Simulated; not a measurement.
System: CdF2 (model cell, started as CdI2 type), space group Fm-3m.

Symmetry: Fm-3m, No. 225, cubic system. The conventional cell has a = 5.297 Å, b = 5.297 Å, c = 5.297 Å, α = 90.00°, β = 90.00°, γ = 90.00°. Cd has 8 F at 2.29 Å nearest. Nearest to F lie 4 Cd at 2.29 Å. Farther neighbours and most contacts between anions are not listed.

```
Cd F
1.0
     0.00000    2.64869    2.64869
     2.64869    0.00000    2.64869
     2.64869    2.64869    0.00000
Cd F
1 2
Direct
  0.00000 0.00000 0.00000
  0.25000 0.25000 0.25000
  0.75000 0.75000 0.75000
```

Level of theory: DFT LDA, scalar-relativistic, plane waves, PAW. Run with cutoff 420 eV, 6×6×6 k-mesh, fixed occupations. The starting cell was built on a prototype and not taken from a measurement, so the phase need not exist.

Question: Give the static dielectric tensor (ions relaxed, fixed cell) at this level of theory.

Cubic symmetry reduces a second-rank tensor to one number. Polar modes add to the electronic screening, so the static value lies above ε∞ (2.94 on average), here by 5.02. The static dielectric tensor (ions relaxed, fixed cell) is isotropic, 7.95.

Static dielectric tensor (ions relaxed, fixed cell):

```
7.95 0.00 0.00
0.00 7.95 0.00
0.00 0.00 7.95
```

Run time: 1.7 min on 4 threads of Arm Neoverse V2, shared host (DFPT phonons and Raman tensors, LDA, CdF2, 3 atoms, k-mesh 6×6×6, cutoff 420 eV).

[Logs are printed without paths, hosts, clocks, repeated set-up lines and the standing remarks that a program may print on its own settings, such as how far it seeks lower states.]

[Hosts, paths, dates, database ids (printed as entryN), source tags and the programs' standing remarks are cut or masked in the printed files.]
